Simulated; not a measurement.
# Calculated records

```json
{"subject": "Simulated STM of 1T-SbSCl, 3 layers, AB", "lattice_ang": [[3.8873, 0.0, -0.0], [-1.9436, 3.3665, 0.0], [0.0, 0.0, 33.0246]], "atoms": [["Cl", 0.6667, 0.3333, 0.2574], ["Sb", 1.0, 0.0, 0.3107], ["S", 0.3333, 0.6667, 0.354], ["Cl", 1.0, 0.0, 0.4422], ["Sb", 0.3333, 0.6667, 0.4954], ["S", 0.6667, 0.3333, 0.5387], ["Cl", 0.6667, 0.3333, 0.6459], ["Sb", 0.0, 1.0, 0.6992], ["S", 0.3333, 0.6667, 0.7426]], "method": "plane-wave DFT, PBE-D4, built-in PAW; Tersoff-Hamann images (and 1 further level or step)", "program": "unnamed code", "settings_of_one_run": "cutoff 420 eV, 18×18×1 k-mesh, smearing width 0.05 eV, surface 1T-SbSCl, 3 layers, AB, biases (-0.8, -2, -3, 0.8, 2, 3) V, heights (2.5, 4) Å", "cost": "4 runs, 6 min in all on 2 threads of AMD EPYC 7R43, shared host (the runs of this entry)", "notes": "The program’s warnings: xc potential rough in thin density. Spin-orbit coupling is left out, which matters for the bands of elements this heavy.", "results": {"filled_states_sample_bias_minus_0p8_v_setpoint_the_mean_density_at_2p5_a": "corrugation 0.30 Å, highest over S", "filled_states_sample_bias_minus_0p8_v_setpoint_the_mean_density_at_4_a": "corrugation 0.085 Å, highest over S", "filled_states_sample_bias_minus_2_v_setpoint_the_mean_density_at_2p5_a": "corrugation 0.62 Å, highest over S", "filled_states_sample_bias_minus_2_v_setpoint_the_mean_density_at_4_a": "corrugation 0.24 Å, highest over S", "filled_states_sample_bias_minus_3_v_setpoint_the_mean_density_at_2p5_a": "corrugation 0.60 Å, highest over S", "filled_states_sample_bias_minus_3_v_setpoint_the_mean_density_at_4_a": "corrugation 0.24 Å, highest over S", "empty_states_sample_bias_plus_0p8_v_setpoint_the_mean_density_at_2p5_a": "corrugation 1.0 Å, highest over Sb", "empty_states_sample_bias_plus_0p8_v_setpoint_the_mean_density_at_4_a": "corrugation 0.16 Å, highest over Sb", "empty_states_sample_bias_plus_2_v_setpoint_the_mean_density_at_2p5_a": "corrugation 0.36 Å, highest over S", "empty_states_sample_bias_plus_2_v_setpoint_the_mean_density_at_4_a": "corrugation 0.13 Å, highest over S", "empty_states_sample_bias_plus_3_v_setpoint_the_mean_density_at_2p5_a": "corrugation 0.41 Å, highest over S", "empty_states_sample_bias_plus_3_v_setpoint_the_mean_density_at_4_a": "corrugation 0.13 Å, highest over S"}}
```

[Logs are printed without paths, hosts, clocks, repeated set-up lines and the standing remarks that a program may print on its own settings, such as how far it seeks lower states.]

[Hosts, paths, dates, database ids (printed as entryN), source tags and the programs' standing remarks are cut or masked in the printed files.]
